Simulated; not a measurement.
# Angle-resolved view of BN on SnS2, part 3 of 5

Wanted: the spectral function of BN on SnS2 in each sheet's zone. Spin–orbit coupling is left out of the bands unless a step names it.

DFT, PBEsol, plane-wave PAW, default files, scalar-relativistic (the session's first sound run).

So far, gap on the k-mesh (eV): step 2 (relaxing the atoms) 0.793.

## (3) Effective bands (continued)

From the valence-band maximum. The planar mean, electrostatic potential by z:

| z (Å) | planar mean, electrostatic potential (eV) |
| --- | --- |
| 0.0 | 5.99 |
| 0.5 | 6.05 |
| 1.0 | 6.10 |
| 1.5 | 6.11 |
| 2.0 | 6.11 |
| 2.5 | 6.11 |
| 3.0 | 6.11 |
| 3.5 | 6.11 |
| 4.0 | 6.11 |
| 4.5 | 6.10 |
| 5.0 | 6.06 |
| 5.5 | 5.85 |
| 6.0 | 4.85 |
| 6.5 | 0.341 |
| 7.0 | -4.40 |
| 7.5 | -5.46 |
| 8.0 | -4.26 |
| 8.5 | -1.36 |
| 9.0 | -3.68 |
| 9.5 | -5.47 |
| 10.0 | -4.84 |
| 10.5 | -1.08 |
| 11.0 | 4.33 |
| 11.5 | 5.48 |
| 12.0 | 4.78 |
| 12.5 | -0.294 |
| 13.0 | -19.9 |
| 13.5 | -17.3 |
| 14.0 | 1.17 |
| 14.5 | 5.05 |
| 15.0 | 5.73 |
| 15.5 | 5.85 |
| 16.0 | 5.88 |
| 16.5 | 5.88 |
| 17.0 | 5.88 |
| 17.5 | 5.88 |
| 18.0 | 5.88 |
| 18.5 | 5.88 |
| 19.0 | 5.88 |
| 19.5 | 5.90 |
| 20.0 | 5.96 |

The intensity has structure finer than the step of the table below, so its rows give means over 1 eV, whole bins alone (the curve runs from -23.4 to 1.42 eV). Peaks (eV: height): N K -8.3: 56.5, -4.1: 99.8; N K, E along x -8.3: 84.1, -4.1: 115; N K, E along y -8.3: 84.1, -4.1: 115; N K, E along z -0.9: 220; B K -14.7: 67.1, -8.2: 35.6, -4.1: 100.0.

Shapes are the site's partial DOS without matrix elements, which overweights lines from ligand s bands. Table of intensity by emission energy less the core level's binding energy, zero at the valence-band maximum; means over each step; 7 of 13 lines; values in % of the unpolarised maximum:

| emission energy less the core level's binding energy (eV) | N K | N K, E along x | N K, E along y | N K, E along z | B K | B K, E along x | B K, E along y |
| --- | --- | --- | --- | --- | --- | --- | --- |
| -22 | 0.168 | 0.218 | 0.218 | 0.0664 | 0.725 | 1.05 | 1.05 |
| -21 | 0.205 | 0.271 | 0.271 | 0.0741 | 1.02 | 1.49 | 1.49 |
| -20 | 0.267 | 0.359 | 0.359 | 0.0833 | 1.57 | 2.31 | 2.31 |
| -19 | 0.402 | 0.555 | 0.555 | 0.0948 | 2.93 | 4.34 | 4.34 |
| -18 | 0.906 | 1.30 | 1.30 | 0.111 | 8.47 | 12.6 | 12.6 |
| -17 | 2.15 | 3.16 | 3.16 | 0.131 | 23.3 | 34.8 | 34.8 |
| -16 | 3.03 | 4.47 | 4.47 | 0.152 | 40.2 | 60.2 | 60.2 |
| -15 | 2.74 | 4.02 | 4.02 | 0.180 | 61.1 | 91.5 | 91.5 |
| -14 | 1.44 | 2.06 | 2.06 | 0.222 | 40.1 | 59.7 | 59.7 |
| -13 | 1.02 | 1.38 | 1.38 | 0.285 | 9.08 | 13.1 | 13.1 |
| -12 | 1.29 | 1.74 | 1.74 | 0.389 | 4.14 | 5.36 | 5.36 |
| -11 | 2.09 | 2.92 | 2.92 | 0.429 | 2.82 | 3.78 | 3.78 |
| -10 | 5.63 | 8.18 | 8.18 | 0.545 | 3.57 | 5.03 | 5.03 |
| -9 | 32.9 | 48.9 | 48.9 | 0.795 | 16.3 | 24.0 | 24.0 |
| -8 | 50.7 | 75.5 | 75.5 | 1.30 | 31.1 | 45.9 | 45.9 |
| -7 | 43.1 | 63.2 | 63.2 | 2.90 | 23.1 | 32.7 | 32.7 |
| -6 | 52.9 | 72.1 | 72.1 | 14.6 | 37.2 | 43.7 | 43.7 |
| -5 | 79.7 | 90.0 | 90.0 | 59.1 | 76.3 | 68.5 | 68.5 |
| -4 | 95.6 | 107 | 107 | 72.7 | 94.6 | 91.7 | 91.7 |
| -3 | 80.3 | 74.3 | 74.3 | 92.3 | 71.7 | 56.9 | 56.9 |
| -2 | 78.7 | 54.1 | 54.1 | 128 | 57.7 | 37.4 | 37.4 |
| -1 | 78.1 | 16.2 | 16.2 | 202 | 35.2 | 10.7 | 10.7 |
| 0 | 30.2 | 2.21 | 2.21 | 86.0 | 6.43 | 1.44 | 1.44 |

The spectra weight each projected shell by its atomic cross section (Dirac–Hartree–Slater) and angular factor, for linear light with the analyser at 30° from the polarisation. Broadening, on top of any smearing of the DOS itself: a Gaussian of 0.1 eV and a Lorentzian of 0.2 eV plus 0.05 times the binding energy (full widths), Fermi edge at 77 K. Each atom is damped by exp[−depth/(λ cos θ)], θ = 0° from the normal, λ from the universal curve. Curves are cut 10 eV under the photon energy, above any shell that the free atom's threshold puts out of reach, or at the lower edge of the window: 10.7 eV at 21.2 eV, 23.4 eV at 60 eV, 23.4 eV at 1486.7 eV, 23.4 eV at 5414.7 eV and 23.4 eV at 8047.8 eV. Dipole terms alone, which is rough above 3 keV; no background, satellites or final-state effects.

How the area divides among the shells (%):

| shell | 21.2 eV | 60 eV | 1486.7 eV | 5414.7 eV | 8047.8 eV |
| --- | --- | --- | --- | --- | --- |
| S 3s | 0.0 | 1.6 | 9.2 | 19.2 | 24.0 |
| S 3p | 17.9 | 2.7 | 4.6 | 2.4 | 1.9 |
| Sn 5s | 0.0 | 0.1 | 2.0 | 8.3 | 13.2 |
| Sn 5p | 1.7 | 0.1 | 1.8 | 4.7 | 5.9 |
| Sn 4d | 0.0 | 52.2 | 76.4 | 59.8 | 49.3 |
| N 2s | 0.0 | 6.7 | 4.8 | 4.9 | 5.1 |
| N 2p | 65.5 | 31.2 | 0.5 | 0.1 | 0.1 |
| B 2s | 1.9 | 2.5 | 0.6 | 0.5 | 0.5 |
| B 2p | 13.0 | 3.0 | 0.0 | 0.0 | 0.0 |

Cross sections used, in Mb an electron:

| shell | 21.2 eV | 60 eV | 1486.7 eV | 5414.7 eV | 8047.8 eV |
| --- | --- | --- | --- | --- | --- |
| S 3s | - | 0.19 | 9.8e-4 | 4.3e-5 | 1.5e-5 |
| S 3p | 1.1 | 0.18 | 2.5e-4 | 3.5e-6 | 8.4e-7 |
| Sn 5s | 0.0091 | 0.050 | 6.1e-4 | 5.4e-5 | 2.4e-5 |
| Sn 5p | 0.64 | 0.028 | 3.7e-4 | 2.2e-5 | 7.9e-6 |
| Sn 4d | - | 4.0 | 0.0037 | 7.0e-5 | 1.7e-5 |
| N 2s | - | 0.42 | 5.8e-4 | 1.4e-5 | 4.1e-6 |
| N 2p | 3.1 | 0.61 | 2.8e-5 | 1.8e-7 | 3.6e-8 |
| B 2s | 0.80 | 0.29 | 1.4e-4 | 2.8e-6 | 7.9e-7 |
| B 2p | 1.6 | 0.12 | 2.4e-6 | 1.4e-8 | 2.6e-9 |

Regions along c: top from 11.6 to 20.1 Å, bottom from 0.3 to 11.6 Å.

States with weight above 0.08 nearest the zero at K of the zone, within the window kept, -5.6 to 2.1 eV (levels that the program groups as degenerate share a row):

| E (eV) | weight, total | weight, top | weight, bottom |
| --- | --- | --- | --- |
| -3.09 | 0.41 | 0.00 | 0.41 |
| -2.38 | 0.10 | 0.00 | 0.10 |
| -1.07 | 0.11 | 0.00 | 0.11 |
| -1.07 | 0.23 | 0.01 | 0.23 |
| -1.03 | 0.71 | 0.01 | 0.71 |
| -1.02 | 0.36 | 0.00 | 0.36 |
| -0.94 | 0.09 | 0.00 | 0.09 |
| 0.00 | 0.98 | 0.97 | 0.01 |
| 0.79 | 0.34 | 0.00 | 0.34 |
| 0.80 | 0.17 | 0.00 | 0.17 |

States with weight above 0.08 nearest the zero at Γ of the zone, within the window kept, -5.6 to 2.1 eV (levels that the program groups as degenerate share a row):

| E (eV) | weight, total | weight, top | weight, bottom |
| --- | --- | --- | --- |
| -5.14 | 0.79 | 0.47 | 0.32 |
| -1.36 | 0.59 | 0.03 | 0.56 |
| -1.27 | 1.99 | 1.99 | 0.00 |
| 0.79 | 0.13 | 0.00 | 0.13 |
| 1.49 | 0.25 | 0.02 | 0.22 |

States with weight above 0.08 nearest the zero at M of the zone, within the window kept, -5.6 to 2.1 eV (levels that the program groups as degenerate share a row):

| E (eV) | weight, total | weight, top | weight, bottom |
| --- | --- | --- | --- |
| -4.18 | 1.00 | 1.00 | 0.00 |
| -3.73 | 0.46 | 0.00 | 0.46 |
| -3.73 | 0.46 | 0.00 | 0.46 |
| -2.38 | 0.35 | 0.00 | 0.34 |
| -2.37 | 0.35 | 0.00 | 0.34 |
| -1.25 | 0.31 | 0.19 | 0.13 |
| -1.17 | 0.14 | 0.01 | 0.14 |
| -0.89 | 0.80 | 0.77 | 0.03 |
| 1.71 | 0.28 | 0.01 | 0.27 |
| 1.74 | 0.27 | 0.01 | 0.27 |

The largest force component on a free atom is 0.056 eV/Å, a little over the usual target of 0.03 eV/Å.

## (4) Unfolding onto the lower sheet

The supercell folds the bands of 4 small cells together. Projecting each state on the small cell's wave vectors undoes that and gives the initial-state part of what angle-resolved photoemission maps, without matrix elements.

Contents of input.yaml:

```yaml
crystal:
  lattice:
    - [7.428406258, 0.0, 0.0]
    - [-3.714203129, 6.4331885291, 0.0]
    - [0.0, 0.0, 20.272064295]
  atoms:
    - { symbol: "N", position: [0.0556669683, 0.2778257068, 0.6511759459] }
    - { symbol: "N", position: [0.055541072, 0.6110665775, 0.6503747329] }
    - { symbol: "N", position: [0.0555410749, 0.9444589251, 0.6503750861] }
    - { symbol: "N", position: [0.3889124442, 0.2778093178, 0.6539016974] }
    - { symbol: "N", position: [0.3889123989, 0.6110876011, 0.6539020328] }
    - { symbol: "N", position: [0.3889334225, 0.944458928, 0.6503747329] }
    - { symbol: "N", position: [0.7221743074, 0.2778256926, 0.6511752516] }
    - { symbol: "N", position: [0.7221906822, 0.6110875558, 0.6539016974] }
    - { symbol: "N", position: [0.7221742932, 0.9443330317, 0.6511759459] }
    - { symbol: B, position: [0.1668082223, 0.1667390791, 0.6516554666] }
    - { symbol: B, position: [0.1668082231, 0.5000538768, 0.6516553886] }
    - { symbol: B, position: [0.1666717675, 0.8333282325, 0.6501832082] }
    - { symbol: B, position: [0.4999461166, 0.1667390911, 0.6516550542] }
    - { symbol: B, position: [0.5000050731, 0.4999949269, 0.6542432122] }
    - { symbol: B, position: [0.4999461232, 0.8331917769, 0.6516553886] }
    - { symbol: B, position: [0.8333384248, 0.1666615752, 0.6504553231] }
    - { symbol: B, position: [0.8332609089, 0.5000538834, 0.6516550542] }
    - { symbol: B, position: [0.8332609209, 0.8331917777, 0.6516554666] }
    - { symbol: S, position: [0.3328352103, 0.1656686422, 0.4930229468] }
    - { symbol: S, position: [0.3328353076, 0.6671646924, 0.4930228974] }
    - { symbol: S, position: [0.8333339883, 0.1666660117, 0.4931077179] }
    - { symbol: S, position: [0.8343313578, 0.6671647897, 0.4930229468] }
    - { symbol: Sn, position: [0.1665920685, 0.3332950648, 0.4219744555] }
    - { symbol: Sn, position: [0.1666672756, 0.8333327244, 0.4214823398] }
    - { symbol: Sn, position: [0.6667048965, 0.3332951035, 0.4219744974] }
    - { symbol: Sn, position: [0.6667049352, 0.8334079315, 0.4219744555] }
    - { symbol: S, position: [-0.0002653095, 0.0002653095, 0.350507314] }
    - { symbol: S, position: [-0.0002654364, 0.4994674651, 0.3505073258] }
    - { symbol: S, position: [0.5005325349, 0.0002654364, 0.3505073258] }
    - { symbol: S, position: [0.5000006982, 0.4999993018, 0.3507972918] }
kpoints:
  mp_grid: { grid: [6, 6, 1] }
scf:
  occupations: { method: fermi_dirac, width: 0.02 }
  n_extra_bands: 24
hamiltonian:
  xc: pbesol
  pseudopotentials: { kind: paw }
output:
  forces: true
  write_potential: true
  volumetric_format: []
  eigenstates:
    kpoints:
      - [-0.33333333, -0.33333333, 0.0]
      - [-0.375, -0.375, 0.0]
      - [-0.41666667, -0.41666667, 0.0]
      - [-0.45833333, -0.45833333, 0.0]
      - [0.5, 0.5, 0.0]
      - [0.45833333, 0.45833333, 0.0]
      # [... 29 more points ...]
      - [-0.25, 0.5, 0.0]
      - [-0.29166667, -0.41666667, 0.0]
    e_range: [-6.0, 4.0]
    unfold:
      supercell_matrix: [[2, 0, 0], [0, 2, 0], [0, 0, 1]]
      layers: { axis: 3, edges: [0.015397, 0.572379, 0.989544] }
efield:
  axis: 3
  dipole_correction: true
```

The run is started by

```bash
$ dft run input.yaml --threads 4 --pin off --max-ram 14336MiB --backend cpu --events-out ev --progress --plain --runs-dir out
```

Numbers of over 12 decimals in the logs are rounded to 6 here.

The log of the run:

```text
[...]
Crystal: 30 atoms, lattice volume = 968.768 Å³
Basis set: ecut = 420 eV, 18895 PW (Γ), exchange–correlation on 100×100×288 points (8 copies of the dense FFT grid, shifted against one another)
Bands: 112, of which v1, the nominal top of the filled ones, is band 88 counted from 1 (87 counted from 0)
Symmetry: 6 space group operations
[...]
k-points: 7 of 36 (time reversal used)
[...]
SCF iter   1: F=—  HF=-35687.007443 eV  |F-HF|=—  |Δ(HF+E_count)|=         —  Δρ=4.65e-3  dr2=3.57e-1  ethr=1.77e-3  p=0.214 e·Å  D=4.00e-2 V/Å  ΔV_dip=-0.81 eV  dr2_dipole=1.73e-4  V_vac-E_F(+/−)=4.92/5.71 eV  ⟨swp⟩=8.9  Hψ=4189  notcnv=0  defer=58
[...]
SCF iter   9: F=-35686.901361 eV  HF=-35686.901361 eV  |F-HF|=3.74e-8  |Δ(HF+E_count)|=   6.94e-7  Δρ=1.49e-6  dr2=1.90e-8  ethr=5.68e-11  p=0.061 e·Å  D=1.14e-2 V/Å  ΔV_dip=-0.23 eV  dr2_dipole=7.02e-13  V_vac-E_F(+/−)=5.49/5.72 eV  ⟨swp⟩=24.6  Hψ=7822  notcnv=0
SCF 1 converged in 9 iterations: F = -35686.901361 eV  dr2 = 1.90e-8
[...]
SCF converged after 9 iterations
Free energy (F): -35686.901361 eV
[...]
Internal energy: -35686.901361 eV  (E = F + TS)
E sigma→0 (E₀):  -35686.901361 eV
Fermi energy:    -0.174632 eV
Dipole field:    D = 0.011354 V/Å  (p = 0.060785 e·Å, saw-weighted, corrected)
Work function:   Φ+ = 5.4876 eV   Φ− = 5.7178 eV
[...]
--- Forces (eV/Å), atoms counted from 1 ---
  atom   1  N      0.00041388     0.00023896     0.02464282
  atom   2  N     -0.00000000     0.00488539     0.02112836
  atom   3  N      0.00423087    -0.00244270     0.02112836
  atom   4  N     -0.00000000    -0.00022998     0.02525546
  atom   5  N     -0.00019916     0.00011499     0.02525546
  atom   6  N     -0.00423087    -0.00244270     0.02112836
  atom   7  N     -0.00041388     0.00023896     0.02464282
  atom   8  N      0.00019916     0.00011499     0.02525546
  atom   9  N     -0.00000000    -0.00047791     0.02464282
  atom  10  B     -0.00076195     0.00091541     0.02955365
  atom  11  B      0.00041179    -0.00111757     0.02955365
  atom  12  B      0.00000000     0.00000000     0.03286027
  atom  13  B      0.00076195     0.00091541     0.02955365
  atom  14  B      0.00000000     0.00000000     0.03930835
  atom  15  B      0.00117374     0.00020216     0.02955365
  atom  16  B      0.00000000     0.00000000     0.02255766
  atom  17  B     -0.00041179    -0.00111757     0.02955365
  atom  18  B     -0.00117374     0.00020216     0.02955365
  atom  19  S      0.00000000    -0.00140713    -0.01383822
  atom  20  S     -0.00121861     0.00070356    -0.01383822
  atom  21  S      0.00000000     0.00000000    -0.00938100
  atom  22  S      0.00121861     0.00070356    -0.01383822
  atom  23  Sn     0.00072429     0.00041817    -0.05569272
  atom  24  Sn    -0.00000000    -0.00000000    -0.05544293
  atom  25  Sn    -0.00072429     0.00041817    -0.05569272
  atom  26  Sn    -0.00000000    -0.00083634    -0.05569272
  atom  27  S     -0.00019825     0.00011446    -0.05255388
  atom  28  S     -0.00000000    -0.00022892    -0.05255388
  atom  29  S      0.00019825     0.00011446    -0.05255388
  atom  30  S     -0.00000000    -0.00000000    -0.05401762
  max |Σ_I F_I| component: 3.21e-5 eV/Å
--- Band table (eV; the first three rows and the last of 7) ---
  k-point 0: bands = [... 84 lower, -1.5109, -1.5109, -0.5668, -0.5668, 0.2226, 0.2226, 0.2337, 0.9230, ... 20 higher]
  k-point 1: bands = [... 84 lower, -1.5673, -1.4221, -0.7219, -0.7168, 0.3511, 0.5218, 0.5313, 1.2325, ... 20 higher]
  k-point 2: bands = [... 84 lower, -1.4993, -1.3770, -1.1051, -1.0917, 0.6963, 1.1047, 1.1163, 1.4760, ... 20 higher]
  k-point 6: bands = [... 84 lower, -1.5323, -1.3381, -1.2601, -1.2582, 1.4226, 1.4655, 1.4749, 1.5014, ... 20 higher]
```

Elapsed: 3.5 min, on 4 threads of Arm Neoverse V2, shared host; peak memory 4.1 GiB; 14 min of CPU time.

A(k,E), total over k along the path and E. Zero: valence-band maximum.

Ten even steps from '_' (0.1 eV⁻¹) to '@' (5.8 eV⁻¹), each cell a mean:
```
--------------::::::::______..----::__________________::----
____________________..--::--::____..::..____________::..____
________________________..____________::..________::..______
________________________________________::--::::::..________
____________________________________________....____________
____________________________________________________________
__________________________________________..::::::..________
__________..__________________________......______..::______
..::----======::....::------------======::::..........::::..
++==--====--==++########%%##++--==++++******######++======++
::==**==::::--==++++==%%@@@@##++--::::::::::::::--========::
==++------------....====..::++**==..____::--______..::::::--
++::::--::::--..__::++..____::--++==....::::::........::++**
====::..--==..__..++..______..::..==**++::::--======++++==--
--::::::::....::++::____..____....__--++++==--++====--::----
__..====....::==--______________::......::--**##**++**==..__
..--==--==++==--________________..--....::++**++++==..::::..
==::::----::++::________________..========++==--==----..::==
++++++======..::..______________....::==--::______::==++++++
++**========--..--..____________..__..====..________::####++
**--........----==::__________::::----::::--::::::----::--**
..--==::....::::::**------------::....______..::......__....
```
Columns: k along the path (Å⁻¹) from 0 to 2.67; rows upwards: E (eV) from -5.31 to 2.11.

A(k,E), top over k along the path and E. Zero: valence-band maximum.

Ten even steps from '_' (0.01 eV⁻¹) to '@' (3.34 eV⁻¹), each cell a mean:
```
____________________________________________________________
____________________________________________________________
____________________________________________________________
____________________________________________________________
____________________________________________________________
____________________________________________________________
__________________________________________::------::________
__________..__________________________..::..______::--..____
....::::==++==::..________________..::::____________..::....
..::--++==::..::::______________..::--::......::......::::..
..--++--..______....__________........::--::--::----::::::..
****--......______....________....____..--==..____..--::::++
%%--====--......____________....______..--::::........--##@@
**##--::--==::......__......__________--__..------++##%%**++
++==::____..::::..____......________::..__..::**++++--==++++
..::==--....____________....______..::____..--====++++--....
__..::======--________..____..____::::..--##@@%%**--..______
..__..::::..==--____..________..::++==**##%%##++**==..____..
__..--====--..==--..____________--::::--++--..__..==**::..__
::--::..--++==--++::__________..::..::==--__________::**++::
@@==......::==**##==__________----====--..____________..==@@
--**##==::::====--@@--::::::--==------..____________..__----
```
Columns: k along the path (Å⁻¹) from 0 to 2.67; rows upwards: E (eV) from -5.31 to 2.11.

A(k,E), bottom over k along the path and E. Zero: valence-band maximum.

Values in eV⁻¹, 12 rows by 16 columns, each cell a mean:
```
1.21 1.23 1.21 1.11 0.91 1.21 0.83 1.12 1.19 1.18 0.29 0.06 0.05 0.16 1.16 1.22
0.08 0.08 0.08 0.07 0.07 0.12 0.66 0.33 0.09 0.24 1.13 0.86 0.43 1.11 0.25 0.08
0.04 0.04 0.05 0.05 0.05 0.07 0.10 0.08 0.06 0.06 0.12 0.62 1.04 0.26 0.05 0.04
0.07 0.08 0.09 0.08 0.09 0.12 0.16 0.14 0.12 0.11 0.11 0.14 0.15 0.12 0.08 0.07
0.56 0.88 0.83 0.74 0.58 1.13 1.83 1.60 1.39 1.41 1.33 1.01 0.83 0.59 0.58 0.54
1.86 1.40 1.18 1.85 3.21 3.41 4.74 4.17 2.13 1.52 1.56 1.80 2.01 2.17 2.06 1.95
0.54 0.69 1.11 1.56 0.77 1.90 0.82 1.48 2.46 1.00 0.27 0.35 0.29 0.25 0.25 0.47
0.21 0.22 1.16 0.45 1.33 1.02 0.12 0.24 0.94 2.00 2.25 1.40 1.07 0.85 0.44 0.24
0.25 1.23 0.65 1.31 1.46 0.10 0.05 0.06 0.59 0.64 0.60 1.39 1.84 1.52 1.13 0.27
1.59 1.22 1.29 1.30 0.21 0.05 0.04 0.04 0.07 0.86 0.53 0.27 0.17 0.76 1.23 1.55
2.52 1.79 1.30 0.41 0.07 0.05 0.06 0.05 0.05 0.16 0.97 0.42 0.16 0.26 1.41 2.54
0.19 0.28 0.17 0.10 0.21 0.50 0.66 0.61 0.36 0.16 0.20 1.04 1.29 1.24 0.62 0.19
```
Columns: k along the path (Å⁻¹) from 0 to 2.67; rows upwards: E (eV) from -5.31 to 2.11.

[end of part 3 of 5]

[Logs are printed without paths, hosts, clocks, repeated set-up lines and the standing remarks that a program may print on its own settings, such as how far it seeks lower states.]

[Hosts, paths, dates, database ids (printed as entryN), source tags and the programs' standing remarks are cut or masked in the printed files.]

[Maps of the electrostatic potential energy from the program leave out the sawtooth potential of an applied field or a dipole correction, so their vacuum need not be flat; work functions include it.]
